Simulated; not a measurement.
# TiS2 (1T sheet): how robust is the cRPA U?, part 2 of 2

What does U in TiS2 (1T sheet) depend on besides the window?

Constrained RPA on PBE, plane waves, PAW.

So far. Step 4 (Changed: 3×3×1 mesh): On the Ti t2g shell, screening brings the on-site interaction from 16.3 eV down to U = 5.57 eV. Step 6 (Changed: smooth pair densities): On the Ti t2g shell, screening brings the on-site interaction from 16.2 eV down to U = 5.45 eV.

## 8. Changed: strain -1.5%

The cell differs from the one that the last finished run ended in (a 3.417 → 3.366 Å, b 3.417 → 3.366 Å).

Contents of input.yaml:

```yaml
crystal:
  lattice:
    - [0.0, 2.3799528728, 2.3799528728]
    - [2.3799528728, -2.3799528728, 0.0]
    - [16.96351674, 16.96351674, -16.96351674]
  atoms:
    - { symbol: Ti, position: [0.0, 0.0, 0.3197713847] }
    - { symbol: S, position: [0.3333333333, 0.6666666667, 0.3680292444] }
    - { symbol: S, position: [0.6666666667, 0.3333333333, 0.2715135249] }
  periodic: [true, true, false]
kpoints:
  mp_grid: { grid: [12, 12, 1] }
hamiltonian:
  xc: pbe
scf:
  occupations: { method: gaussian, width: 0.08 }
  n_extra_bands: 19
  max_iter: 150
  lower_state_search: "off"
output:
  crpa:
    kmesh: [6, 6, 1]
    target_bands: [v6, c3]
    projections:
      - { species: Ti, l: d, shell: 3, orbitals: [dxz, dyz, dxy] }
      - { species: S, l: p, shell: 3 }
  local_orbitals:
    kmesh: [12, 12, 1]
    orbitals:
      - { species: Ti, l: d, shell: 3, orbitals: [dxz, dyz, dxy] }
      - { species: S, l: p, shell: 3 }
    window: { bands: [v6, c3] }
    seedname: lo
```

Started as:

```console
$ dft run input.yaml --threads 8 --pin off --max-ram 14745MiB --backend cpu --events-out ev --progress --plain --runs-dir out
```

Numbers of over 12 decimals in the logs are rounded to 6 here.

The log of the run:

```text
[...]
Crystal: 3 atoms, lattice volume = 288.253 Å³
Basis set: ecut = 420 eV, 5691 PW (Γ)
Bands: 31, of which v1, the nominal top of the filled ones, is band 12 counted from 1 (11 counted from 0)
Symmetry: 12 space group operations
[...]
k-points: 19 of 144
[...]
screened: U = 4.9812 eV, U' = 4.0575 eV, J = 0.3790 eV
      screened, to within: U = 9.7e-3 eV, U' = 9.7e-3 eV, J = 7.9e-4 eV
      bare: V = 11.8044 eV, V' = 10.2813 eV, J = 0.5968 eV
    Site 2, 3P, 3 of 3 p orbitals (Wannier functions 7, 8, 9; wannier90's mr 1, 2, 3):
      screened: U = 4.9812 eV, U' = 4.0575 eV, J = 0.3790 eV
      screened, to within: U = 9.7e-3 eV, U' = 9.7e-3 eV, J = 7.9e-4 eV
      bare: V = 11.8044 eV, V' = 10.2813 eV, J = 0.5968 eV
[...]
[key lines of the parts left out:]
SCF converged after 7 iterations
Free energy (F): -4307.675011 eV
Fermi energy:    -5.715305 eV
```

Wall time 93 s (8 threads of Arm Neoverse V2, shared host); peak memory 2.6 GiB.

Numbers from this step:

| Property | Result |
| --- | --- |
| U | 5.481 eV |
| U prime (inter-orbital) | 4.548 eV |
| J | 0.4591 eV |
| bare V | 16.05 eV |
| bare J | 0.5792 eV |
| stated bound on U | 0.01574 eV |
| U over bare V | 0.3416 |
| electrons in the window | 12.00 |
| head of the constrained inverse dielectric matrix | 0.7088 |
| least eigenvalue of the projection's overlap | 0.4383 |
| target functions | 9 |
| bands in the sums | 30 |
| r.m.s. miss of the model bands | 4.72e-4 eV |
| width of the target bands | 7.375 eV |
| weight of the projected orbitals in the window | 0.9549 |

On the Ti t2g shell, screening brings the on-site interaction from 16.0 eV down to U = 5.48 eV.

## 9. Changed: strain +1.5%

The cell differs from the one that the last finished run ended in (a 3.366 → 3.468 Å, b 3.366 → 3.468 Å).

input.yaml: that of step 8 with these lines changed.

```diff
@@ -2,4 +2,4 @@
   lattice:
-    - [0.0, 2.3799528728, 2.3799528728]
-    - [2.3799528728, -2.3799528728, 0.0]
+    - [0.0, 2.4524387472, 2.4524387472]
+    - [2.4524387472, -2.4524387472, 0.0]
     - [16.96351674, 16.96351674, -16.96351674]
```

The log of the run:

```text
[...]
Crystal: 3 atoms, lattice volume = 306.079 Å³
Basis set: ecut = 420 eV, 5997 PW (Γ)
Bands: 31, of which v1, the nominal top of the filled ones, is band 12 counted from 1 (11 counted from 0)
Symmetry: 12 space group operations
[...]
k-points: 19 of 144
[...]
screened: U = 4.8390 eV, U' = 3.9181 eV, J = 0.3705 eV
      screened, to within: U = 9.4e-3 eV, U' = 9.4e-3 eV, J = 7.8e-4 eV
      bare: V = 11.7036 eV, V' = 10.1740 eV, J = 0.5852 eV
    Site 2, 3P, 3 of 3 p orbitals (Wannier functions 7, 8, 9; wannier90's mr 1, 2, 3):
      screened: U = 4.8390 eV, U' = 3.9181 eV, J = 0.3705 eV
      screened, to within: U = 9.4e-3 eV, U' = 9.4e-3 eV, J = 7.8e-4 eV
      bare: V = 11.7036 eV, V' = 10.1740 eV, J = 0.5852 eV
[...]
[key lines of the parts left out:]
SCF converged after 7 iterations
Free energy (F): -4307.674076 eV
Fermi energy:    -5.844492 eV
```

Run time: 1.7 min. Hardware: 8 threads; peak memory 2.6 GiB; 13 min of CPU time.

Numbers from this step:

```yaml
u: 5.396 eV
u_prime_inter_orbital: 4.446 eV
j: 0.4690 eV
bare_v: 16.25 eV
bare_j: 0.5899 eV
stated_bound_on_u: 0.01538 eV
u_over_bare_v: 0.3320
electrons_in_the_window: 12
head_of_the_constrained_inverse_dielectric_matrix: 0.6996
least_eigenvalue_of_the_projection_s_overlap: 0.4441
target_functions: 9
bands_in_the_sums: 30
r_m_s_miss_of_the_model_bands: 3.01e-4 eV
width_of_the_target_bands: 6.714 eV
weight_of_the_projected_orbitals_in_the_window: 0.9565
```

On the Ti t2g shell, screening brings the on-site interaction from 16.3 eV down to U = 5.40 eV.

## 10. Side by side

Times are wall times on 8 threads of Arm Neoverse V2, shared host, good to a factor of about two.

```
                  run  bare V (eV)  U (eV)  J (eV)  bound on U (eV)  width (eV)     time
        target window        16.16   5.431   0.464           0.0153        7.03     93 s
           9×9×1 mesh        16.15   5.437   0.464           0.0152        7.03  6.3 min
           3×3×1 mesh        16.29   5.570   0.468           0.0160        7.03     15 s
smooth pair densities        16.16   5.449   0.473           0.0147        7.03     83 s
         strain -1.5%        16.05   5.481   0.459           0.0157        7.38     93 s
         strain +1.5%        16.25   5.396   0.469           0.0154        6.71  1.7 min
```

## 11. Results

```yaml
target_window: U 5.43 eV, J 0.46 eV
9x9x1_mesh: U 5.44 eV, J 0.46 eV
3x3x1_mesh: U 5.57 eV, J 0.47 eV
smooth_pair_densities: U 5.45 eV, J 0.47 eV
strain_minus_1p5: U 5.48 eV, J 0.46 eV
strain_plus_1p5: U 5.40 eV, J 0.47 eV
```

**Reading.** 9×9×1 mesh moves U by +0.01 eV (within the solver's bounds, for the mean over orbitals) at 4.1 times the time. 3×3×1 mesh moves U by +0.14 eV at 0.16 times the time. Smooth pair densities moves U by +0.02 eV (within the solver's bounds, for the mean over orbitals). Strain -1.5% moves U by +0.05 eV. Strain +1.5% moves U by −0.03 eV. The printed bound covers the solver alone, not the mesh. The parent state is non-magnetic and the interaction static (zero frequency); U depends on the window and the orbitals, so it belongs to this model alone. A window that holds the anion p bands defines a model with explicit ligands; its U belongs to that model and is not the U of DFT+U.

[Paths, hosts, dates, memory and timing lines, banners, echoed tables and standing remarks are left out of the program output.]

[Logs are printed without paths, hosts, clocks, repeated set-up lines and the standing remarks that a program may print on its own settings, such as how far it seeks lower states.]

[Runs of the session that timed out or met a known fault of the program may be left out.]

[Hosts, paths, dates, database ids (printed as entryN), source tags and the programs' standing remarks are cut or masked in the printed files.]
